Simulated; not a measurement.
# SnSeS monolayer, Janus: phonons and vibrational spectra

Task: relax SnSeS monolayer, Janus, then find its harmonic phonons.

Calculated with an electronic-structure code; DFT LDA, scalar-relativistic, plane waves, PAW.

## (1) Set-up

The cell holds 3 atoms: 1 Sn, 1 S and 1 Se. Its edges and angles: a = 3.800 Å, b = 3.800 Å, c = 20.000 Å, α = 90.0°, β = 90.0°, γ = 120.0°. Vacuum lies along c.

## (2) Rough relaxation

A rough relaxation comes first, because large forces or stress need no tight tolerances yet.

The program solves this slab on a cell height of its own, 30.0 Å, in place of the one typed.

The input, input.yaml:

```yaml
crystal:
  lattice:
    - [3.8, 0.0, 0.0]
    - [-1.9, 3.2909, 0.0]
    - [0.0, 0.0, 20.0]
  atoms:
    - { symbol: Sn, position: [0.0, 0.0, 0.5] }
    - { symbol: S, position: [0.333333, 0.666667, 0.575] }
    - { symbol: Se, position: [0.666667, 0.333333, 0.42] }
  periodic: [true, true, false]
kpoints:
  mp_grid: { grid: [6, 6, 1] }
hamiltonian:
  xc: lda
scf:
  occupations: { method: gaussian, width: 0.1 }
output:
  forces: true
  stress: true
  eigenvalues: true
relax:
  adjacent_minimum: "off"
  f_tol: 0.05
  max_steps: 80
  cell: { stress_2d_tol: 0.02 }
```

The run is started by

```sh
> dft run input.yaml --threads 8 --pin off --max-ram 14336MiB --backend cpu --events-out ev --progress --plain --runs-dir out
```

Numbers of over 12 decimals in the logs are rounded to 6 here.

The program printed:

```text
[...]
F+E_penalty+E_count = -12133.21966984 eV   max|allowed force component| = 1.195e-3 eV/Å   (the final SCF, on the basis selected at the relaxed cell)
  cell:  # Å, volume = 355.1848 Å³
    - [3.697441, 0.0, 0]
    - [-1.848720, 3.202078, 0]
    - [0, 0, 30.0]
  atoms:
    - { symbol: Sn, position: [5.661092018109386e-19, 0, 0.333893] }
    - { symbol: S, position: [0.333333, 0.666667, 0.382080] }
    - { symbol: Se, position: [0.666667, 0.333333, 0.280694] }
[key lines of the parts left out:]
SCF converged after 8 iterations
Free energy (F): -12133.219670 eV
Fermi energy:    -5.880915 eV
P = ½ c Tr σ = -0.0021 N/m
```

Wall time 3.8 s (8 threads of Intel Xeon 6975P-C (Granite Rapids), shared host); peak memory 0.76 GiB.

The steps of the relaxation:

```
step  energy less that of the first step (eV)  largest force component (eV/Å)  volume (Å³)
   1                                   0.0000                          0.7877       375.16
   2                                   0.0418                          1.3762       362.43
   3                                  -0.0895                          0.1150       359.98
   4                                  -0.0935                          0.0243       354.69
   5                                  -0.0936                          0.0019       355.18
  6*                                  -0.0926                          0.0012       355.18
```

Relaxation steps marked * repeat the geometry before them on a plane-wave basis chosen anew for their cell, so energy and pressure can jump there. Relaxation step 2 was tried and not accepted.

The run keeps the 6 symmetry operations that it works with, so distortions that break them were not tested.

| cell as run | before | after | change |
| --- | --- | --- | --- |
| a (Å) | 3.800 | 3.697 | -2.7 % |
| b (Å) | 3.800 | 3.697 | -2.7 % |

The atoms that moved most (Å, along periodic axes as changes of fractional coordinates times the final cell, across vacuum about the mean position):

```
atom     dx     dy      dz  length
  S2  0.000  0.000  -0.038   0.038
 Se3  0.000  0.000   0.021   0.021
 Sn1  0.000  0.000   0.017   0.017
```

Final coordinates:

```
Sn S Se
1.0
     3.69744    0.00000    0.00000
    -1.84872    3.20208    0.00000
     0.00000    0.00000   30.00000
Sn S Se
1 1 1
Direct
  0.00000 0.00000 0.33389
  0.33333 0.66667 0.38208
  0.66667 0.33333 0.28069
```

This step gave:

- gap on the k-mesh: 0.8507 eV
- direct gap on mesh: 1.315 eV
- area per atom: 3.946 Å²

The relaxation ends with a largest force component of 0.0012 eV/Å.

## (3) Bringing the structure to rest

Harmonic phonons are second derivatives at a point where the forces vanish, and they are wanted at zero stress, so atoms and cell are relaxed first.

The input, input.yaml:

```yaml
crystal:
  lattice:
    - [3.6974409153, 0.0, 0.0]
    - [-1.8487204576, 3.2020777616, 0.0]
    - [0.0, 0.0, 30.0]
  atoms:
    - { symbol: Sn, position: [0.0, 0.0, 0.3338926827] }
    - { symbol: S, position: [0.3333333333, 0.6666666667, 0.3820802646] }
    - { symbol: Se, position: [0.6666666667, 0.3333333333, 0.2806937193] }
  periodic: [true, true, false]
kpoints:
  mp_grid: { grid: [9, 9, 1] }
hamiltonian:
  xc: lda
scf:
  occupations: { method: gaussian, width: 0.02 }
output:
  forces: true
  stress: true
  eigenvalues: true
  write_density: true
  write_potential: true
  elf: true
  volumetric_format: npy
relax:
  adjacent_minimum: "off"
  f_tol: 0.005
  max_steps: 80
  cell: { stress_2d_tol: 0.02 }
```

The program printed:

```text
[...]
Crystal: 3 atoms, lattice volume = 355.185 Å³
Basis set: ecut = 420 eV, 6977 PW (Γ)
Bands: 22, of which v1, the nominal top of the filled ones, is band 18 counted from 1 (17 counted from 0)
Symmetry: 6 space group operations
[...]
k-points: 12 of 81 (time reversal used)
[...]
SCF iter   1: F=—  HF=-12133.249384 eV  |F-HF|=—  |Δ(HF+E_count)|=         —  Δρ=3.52e-3  dr2=1.11e-1  ethr=1.77e-3  ⟨swp⟩=15.5  Hψ=2208  notcnv=0
[...]
SCF iter   8: F=-12133.231306 eV  HF=-12133.231306 eV  |F-HF|=4.46e-8  |Δ(HF+E_count)|=   4.52e-7  Δρ=3.55e-6  dr2=8.42e-8  ethr=2.78e-10  ⟨swp⟩=19.3  Hψ=2754  notcnv=0
SCF 1 converged in 8 iterations: F = -12133.231306 eV  dr2 = 8.42e-8
[...]
relax step   1: F+E_penalty+E_count = -12133.23130575 eV  Δ(F+E_penalty+E_count) = +0.000e0 eV  max|allowed force component| = 1.153e-2 eV/Å  Δτ_max = 0.0000 Å  P = -0.067 N/m  Ω = 355.185 Å³  fix = [c, alpha, beta]  reactions: c -0.000 N/m  (8 SCF iters, dr2 threshold 1.00e-7 eV, accepted)
Crystal: 3 atoms, lattice volume = 354.416 Å³
[...]
SCF iter   6: F=-12133.231344 eV  HF=-12133.231344 eV  |F-HF|=5.42e-9  |Δ(HF+E_count)|=   1.61e-9  Δρ=1.34e-6  dr2=7.34e-9  ethr=2.31e-11  ⟨swp⟩=12.9  Hψ=2649  notcnv=0
SCF 2 converged in 6 iterations: F = -12133.231344 eV  dr2 = 7.34e-9
relax step   2: F+E_penalty+E_count = -12133.23134357 eV  Δ(F+E_penalty+E_count) = -3.782e-5 eV  max|allowed force component| = 3.321e-2 eV/Å  Δτ_max = 0.0050 Å  P = -0.030 N/m  Ω = 354.416 Å³  energy of the carried Pulay correction = +4.743e-5 eV  fix = [c, alpha, beta]  (6 SCF iters, dr2 threshold 8.31e-9 eV, rejected (line search))
Crystal: 3 atoms, lattice volume = 354.756 Å³
[...]
SCF iter  10: F=-12133.231387 eV  HF=-12133.231387 eV  |F-HF|=3.27e-11  |Δ(HF+E_count)|=  4.37e-11  Δρ=9.95e-9  dr2=4.73e-13  ethr=1.00e-12  ⟨swp⟩=6.4  Hψ=1373  notcnv=0
SCF 3 converged in 10 iterations: F = -12133.231387 eV  dr2 = 4.73e-13
relax step   3: F+E_penalty+E_count = -12133.23138720 eV  Δ(F+E_penalty+E_count) = -8.145e-5 eV  max|allowed force component| = 4.231e-3 eV/Å  Δτ_max = 0.0018 Å  P = -0.029 N/m  Ω = 354.756 Å³  energy of the carried Pulay correction = +2.645e-5 eV  fix = [c, alpha, beta]  reactions: c -0.000 N/m  (10 SCF iters, accepted)
[...]
relax step   4: F+E_penalty+E_count = -12133.23140767 eV  Δ(F+E_penalty+E_count) = -2.046e-5 eV  max|allowed force component| = 1.367e-3 eV/Å  Δτ_max = 0.0003 Å  P = +0.003 N/m  Ω = 354.529 Å³  energy of the carried Pulay correction = +4.047e-5 eV  fix = [c, alpha, beta]  reactions: c +0.000 N/m  (6 SCF iters, dr2 threshold 1.23e-9 eV, accepted)
[...]
SCF iter   1: F=—  HF=-12133.231327 eV  |F-HF|=—  |Δ(HF+E_count)|=         —  Δρ=1.35e-6  dr2=3.84e-9  ethr=4.43e-7  ⟨swp⟩=5.5  Hψ=3204  notcnv=0
eigensolver tolerance schedule: the retry pair's looser diagonalisation over-reported the residual by 41565.80 of it (diagonalisation noise at an unbounded share of the residual, at the tolerance the schedule requests for it); recorded, not acted on — ethr = c·dr2/N_el stays at c = 1.0e-1
SCF iter   2: F=—  HF=-12133.231369 eV  |F-HF|=—  |Δ(HF+E_count)|=   4.24e-5  Δρ=8.65e-7  dr2=6.11e-9  ethr=1.07e-11  ⟨swp⟩=6.8  Hψ=1138  notcnv=0
[...]
SCF iter   7: F=-12133.231369 eV  HF=-12133.231369 eV  |F-HF|=2.18e-11  |Δ(HF+E_count)|=  2.91e-11  Δρ=1.73e-8  dr2=1.25e-12  ethr=1.00e-12  ⟨swp⟩=10.4  Hψ=1600  notcnv=0
SCF 5 converged in 7 iterations: F = -12133.231369 eV  dr2 = 1.25e-12
relax step   5: F+E_penalty+E_count = -12133.23136942 eV  Δ(F+E_penalty+E_count) = +3.824e-5 eV  max|allowed force component| = 1.396e-3 eV/Å  Δτ_max = 0.0000 Å  P = +0.003 N/m  Ω = 354.529 Å³  fix = [c, alpha, beta]  reactions: c +0.000 N/m  stress off target by 3.08e-3 N/m on what of the cell is left free  SCF on the basis re-selected at this cell (its energy is not comparable with the rows above)  (7 SCF iters)
[...]
WARN: The output density's exchange-correlation potential varies sharply where the density is thin. Do not read a vacuum level from v_tot or v_xc, or from such a field of the output density. On a cell that repeats whose density bears no net charge and no dipole along the vacuum's axis use v_es (v_loc + v_h of the components); under efield.dipole_correction with no amplitude use v_es + v_field, which holds any externa [...]
SCF converged after 7 iterations
Free energy (F): -12133.231369 eV
[...]
Internal energy: -12133.231369 eV  (E = F + TS)
E sigma→0 (E₀):  -12133.231369 eV
Fermi energy:    -5.843856 eV
[...]
--- Forces (eV/Å), atoms counted from 1 ---
  atom   1  Sn    -0.00000000    -0.00000000     0.00113788
  atom   2  S     -0.00000000     0.00000000    -0.00001266
  atom   3  Se     0.00000000    -0.00000000    -0.00153176
  max |Σ_I F_I| component: 4.07e-4 eV/Å
--- 2D stress c σ (N/m, compression-positive) ---
        0.003083      -0.000000      -0.000000
       -0.000000       0.003083       0.000000
       -0.000000       0.000000       0.000000
  P = ½ c Tr σ = 0.0031 N/m
--- Band table (eV; the first three rows and the last of 12) ---
  k-point 0: bands = [... 14 lower, -7.2572, -7.2572, -6.2977, -6.2977, -4.5508, -3.0847, -1.5126, -1.5126]
  k-point 1: bands = [... 14 lower, -7.5651, -7.5386, -7.0710, -6.3238, -4.0145, -2.4463, -1.6515, -1.2062]
  k-point 2: bands = [... 14 lower, -8.2062, -8.0932, -7.3775, -6.4580, -4.1392, -2.1561, -0.7763, -0.6259]
  k-point 11: bands = [... 14 lower, -10.1950, -9.9302, -7.4200, -7.2594, -4.3094, -0.9337, -0.8315, 0.5099]
--- Relaxed structure (4 steps of the walk, 3 accepted, 1 SCFs on fresh bases) ---
[...]
cell:  # Å, volume = 354.5287 Å³
    - [3.694024, -2.8840917660599585e-11, 0]
    - [-1.847012, 3.199119, 0]
    - [0, 0, 30.0]
  atoms:
    - { symbol: Sn, position: [0, 0, 0.333900] }
    - { symbol: S, position: [0.333333, 0.666667, 0.382139] }
    - { symbol: Se, position: [0.666667, 0.333333, 0.280628] }
```

Elapsed: 4.9 s, on 8 threads; peak memory 0.9 GiB.

Little changed from the start: no atom moved by 0.005 Å and no cell edge by 0.1 %.

Numbers from this step:

- gap on the k-mesh: 0.9081 eV
- direct gap on mesh: 1.363 eV
- area per atom: 3.939 Å²

Electrostatic potential energy in the ac plane at fractional y = 0.000, with atoms of Sn within 0.2 Å of it. With pseudopotentials it is smooth inside the atoms' cores, unlike the true potential.

Ten even steps from '0' (-11 eV) to '9' (0 eV), each cell a mean:
```
99999999999999
99999999999999
99999999999999
99999999999999
99999999999999
99999999999999
99999999999999
99999999999999
99999999999999
99999999999999
99999999999999
99999999999999
99999999999999
99999999999999
66676644567766
44001355531014
32012444431013
77776533456777
99999999999999
99999999999999
99999999999999
99999999999999
99999999999999
99999999999999
```
Columns run along a (3.7 Å; values clipped at the 3rd and 97th percentile), rows up along c (30.0 Å). Atoms in or near the plane, at fractional coordinates: Sn at (0.00, 0.33).

Valence density in the ac plane at fractional y = 0.000, with atoms of Sn within 0.2 Å of it. It is the smooth field of the valence electrons, not physical close to the nuclei.

Ten steps, logarithmic in the rise over the least value, from '_' (0.00 × 1e0 e/Å³) to '@' (6.85 × 1e0 e/Å³), each cell a mean:
```
____________________________
____________________________
____________________________
____________________________
____________________________
____________________________
____________________________
____________________________
____________________________
____________________________
____________________________
____________________________
____________________________
____________________________
......::::--------::::::....
@@@@##++----::::------++##@@
%%%%**==--------------++**%%
......::::--------::::......
____________________________
____________________________
____________________________
____________________________
____________________________
____________________________
```
Columns run along a (3.7 Å), rows up along c (30.0 Å). Atoms in or near the plane, at fractional coordinates: Sn at (0.00, 0.33).

ELF in the ac plane at fractional y = 0.000, with atoms of Sn within 0.2 Å of it. It is the smooth field of the valence electrons, not physical close to the nuclei.

Values, 24 rows by 14 columns, each cell a mean:
```
0.00 0.00 0.00 0.00 0.00 0.00 0.00 0.00 0.00 0.00 0.00 0.00 0.00 0.00
0.00 0.00 0.00 0.00 0.00 0.00 0.00 0.00 0.00 0.00 0.00 0.00 0.00 0.00
0.00 0.00 0.00 0.00 0.00 0.00 0.00 0.00 0.00 0.00 0.00 0.00 0.00 0.00
0.00 0.00 0.00 0.00 0.00 0.00 0.00 0.00 0.00 0.00 0.00 0.00 0.00 0.00
0.00 0.00 0.00 0.00 0.00 0.00 0.00 0.00 0.00 0.00 0.00 0.00 0.00 0.00
0.00 0.00 0.00 0.00 0.00 0.00 0.00 0.00 0.00 0.00 0.00 0.00 0.00 0.00
0.00 0.00 0.00 0.00 0.00 0.00 0.00 0.00 0.00 0.00 0.00 0.00 0.00 0.00
0.00 0.00 0.00 0.00 0.00 0.00 0.00 0.00 0.00 0.00 0.00 0.00 0.00 0.00
0.00 0.00 0.00 0.00 0.00 0.00 0.00 0.00 0.00 0.00 0.00 0.00 0.00 0.00
0.00 0.00 0.00 0.00 0.00 0.00 0.00 0.00 0.00 0.00 0.00 0.00 0.00 0.00
0.00 0.00 0.00 0.00 0.00 0.00 0.00 0.00 0.00 0.00 0.00 0.00 0.00 0.00
0.00 0.00 0.00 0.00 0.00 0.00 0.00 0.00 0.00 0.00 0.00 0.00 0.00 0.00
0.00 0.00 0.00 0.00 0.00 0.01 0.01 0.01 0.01 0.01 0.00 0.00 0.00 0.00
0.01 0.01 0.02 0.06 0.14 0.25 0.33 0.35 0.31 0.22 0.12 0.04 0.01 0.01
0.09 0.10 0.15 0.30 0.49 0.65 0.72 0.73 0.70 0.62 0.45 0.24 0.13 0.10
0.11 0.13 0.20 0.28 0.33 0.38 0.37 0.37 0.38 0.37 0.32 0.26 0.18 0.13
0.16 0.18 0.24 0.32 0.39 0.45 0.45 0.44 0.45 0.44 0.38 0.30 0.22 0.17
0.07 0.08 0.14 0.32 0.52 0.65 0.71 0.72 0.70 0.63 0.48 0.25 0.12 0.08
0.01 0.01 0.02 0.07 0.15 0.25 0.33 0.35 0.31 0.23 0.13 0.05 0.02 0.01
0.00 0.00 0.00 0.00 0.00 0.01 0.01 0.01 0.01 0.01 0.00 0.00 0.00 0.00
0.00 0.00 0.00 0.00 0.00 0.00 0.00 0.00 0.00 0.00 0.00 0.00 0.00 0.00
0.00 0.00 0.00 0.00 0.00 0.00 0.00 0.00 0.00 0.00 0.00 0.00 0.00 0.00
0.00 0.00 0.00 0.00 0.00 0.00 0.00 0.00 0.00 0.00 0.00 0.00 0.00 0.00
0.00 0.00 0.00 0.00 0.00 0.00 0.00 0.00 0.00 0.00 0.00 0.00 0.00 0.00
```
Columns run along a (3.7 Å), rows up along c (30.0 Å). Atoms in or near the plane, at fractional coordinates: Sn at (0.00, 0.33).

## (4) Relaxing to small forces for the phonons

Phonons need a cell at rest on their own settings, so the relaxation is repeated with tight tolerances on forces and stress, using the mesh and the filling of the phonon run that follows.

input.yaml, the sections that differ from step 3:

```yaml
crystal:
  lattice:
    - [3.6940241306, 0.0, 0.0]
    - [-1.8470120653, 3.1991187393, 0.0]
    - [0.0, 0.0, 30.0]
  atoms:
    - { symbol: Sn, position: [0.0, 0.0, 0.3338995331] }
    - { symbol: S, position: [0.3333333333, 0.6666666667, 0.3821393265] }
    - { symbol: Se, position: [0.6666666667, 0.3333333333, 0.280627807] }
  periodic: [true, true, false]
kpoints:
  mp_grid: { grid: [12, 12, 1] }
scf:
  occupations: { method: fixed }
relax:
  adjacent_minimum: "off"
  f_tol: 0.001
  max_steps: 60
  cell: { stress_2d_tol: 0.002 }
# hamiltonian, output: as in step 3
```

The program printed:

```text
[...]
Crystal: 3 atoms, lattice volume = 354.529 Å³
Basis set: ecut = 420 eV, 6977 PW (Γ)
Bands: 22, of which v1, the nominal top of the filled ones, is band 18 counted from 1 (17 counted from 0)
Symmetry: 6 space group operations
[...]
k-points: 19 of 144 (time reversal used)
[...]
k-point 18: bands = [... 14 lower, -10.1948, -9.9305, -7.4208, -7.2601, -4.3104, -0.9347, -0.8331, 0.5094]
--- Relaxed structure (3 steps of the walk, 2 accepted, 1 SCFs on fresh bases) ---
[...]
cell:  # Å, volume = 354.4984 Å³
    - [3.693867, 0.0, 0]
    - [-1.846933, 3.198982, 0]
    - [0, 0, 30.0]
  atoms:
    - { symbol: Sn, position: [0, 0, 0.333903] }
    - { symbol: S, position: [0.333333, 0.666667, 0.382144] }
    - { symbol: Se, position: [0.666667, 0.333333, 0.280619] }
[key lines of the parts left out:]
SCF converged after 10 iterations
Free energy (F): -12133.232096 eV
Fermi energy:    -6.297060 eV
P = ½ c Tr σ = -0.0009 N/m
```

The job ended after 6.4 s (8 threads; peak memory 0.92 GiB).

Little changed from the start: no atom moved by 0.005 Å and no cell edge by 0.1 %.

Numbers from this step:

* gap on the k-mesh: 0.8435 eV
* direct gap on mesh: 1.315 eV

Electrostatic potential energy in the ac plane at fractional y = 0.333, with atoms of Se within 0.2 Å of it. With pseudopotentials it is smooth inside the atoms' cores, unlike the true potential.

Values in eV, 24 rows by 14 columns, each cell a mean:
```
  0   0   0   0   0   0   0   0   0   0   0   0   0   0
  0   0   0   0   0   0   0   0   0   0   0   0   0   0
  0   0   0   0   0   0   0   0   0   0   0   0   0   0
  0   0   0   0   0   0   0   0   0   0   0   0   0   0
  0   0   0   0   0   0   0   0   0   0   0   0   0   0
  0   0   0   0   0   0   0   0   0   0   0   0   0   0
  0   0   0   0   0   0   0   0   0   0   0   0   0   0
  0   0   0   0   0   0   0   0   0   0   0   0   0   0
  0   0   0   0   0   0   0   0   0   0   0   0   0   0
  0   0   0   0   0   0   0   0   0   0   0   0   0   0
  0   0   0   0   0   0   0   0   0   0   0   0   0   0
  0   0   0   0   0   0   0   0   0   0   0   0   0   0
  0   0   0   0   0   0   0   0   0   0   0   0   0   0
  0   0   0   0   0   0   0   0   0   0   0   0   0   0
 -4  -5  -6  -6  -5  -3  -2  -1  -1  -1  -1  -1  -2  -2
 -8 -11 -11 -11  -9  -7  -5  -4  -3  -3  -3  -3  -4  -6
 -7  -8  -9  -8  -7  -7  -9 -10 -11 -11 -11 -10 -10  -8
 -4  -2  -2  -2  -3  -6 -11 -13 -13 -13 -13 -13 -12  -9
 -1   0   0   0   0  -1  -1  -2  -2  -2  -2  -2  -1  -1
  0   0   0   0   0   0   0   0   0   0   0   0   0   0
  0   0   0   0   0   0   0   0   0   0   0   0   0   0
  0   0   0   0   0   0   0   0   0   0   0   0   0   0
  0   0   0   0   0   0   0   0   0   0   0   0   0   0
  0   0   0   0   0   0   0   0   0   0   0   0   0   0
```
Columns run along a (3.7 Å; values clipped at the 3rd and 97th percentile), rows up along c (30.0 Å). Atoms in or near the plane, at fractional coordinates: Se at (0.67, 0.28).

Valence density in the ac plane at fractional y = 0.333, with atoms of Se within 0.2 Å of it. It is the smooth field of the valence electrons, not physical close to the nuclei.

Ten steps, logarithmic in the rise over the least value, from '_' (0 e/Å³) to '@' (15 e/Å³), each cell a mean:
```
____________________________
____________________________
____________________________
____________________________
____________________________
____________________________
____________________________
____________________________
____________________________
____________________________
____________________________
____________________________
____________________________
____________________________
..::::::::..______________..
::::::::::......________....
::........::::==++****==--::
....____..::--++%%@@@@**==::
________________......______
____________________________
____________________________
____________________________
____________________________
____________________________
```
Columns run along a (3.7 Å), rows up along c (30.0 Å). Atoms in or near the plane, at fractional coordinates: Se at (0.67, 0.28).

ELF in the ac plane at fractional y = 0.333, with atoms of Se within 0.2 Å of it. It is the smooth field of the valence electrons, not physical close to the nuclei.

Ten even steps from '_' (0.00) to '@' (0.80), each cell a mean:
```
____________________________
____________________________
____________________________
____________________________
____________________________
____________________________
____________________________
____________________________
____________________________
____________________________
____________________________
____________________________
____________________________
::--====--..______________..
##@@@@@@%%**--..________::==
==++++++====::....____..::--
++--::--==**######**######**
**::....++%%@@@@##**##@@@@@@
::______..--**##%%%%%%##**==
____________________________
____________________________
____________________________
____________________________
____________________________
```
Columns run along a (3.7 Å), rows up along c (30.0 Å). Atoms in or near the plane, at fractional coordinates: Se at (0.67, 0.28).

The largest force component left is 0.38 meV/Å, within the tolerances set.

(Continued in part 2 of 3.)

[Logs are printed without paths, hosts, clocks, repeated set-up lines and the standing remarks that a program may print on its own settings, such as how far it seeks lower states.]

[Hosts, paths, dates, database ids (printed as entryN), source tags and the programs' standing remarks are cut or masked in the printed files.]
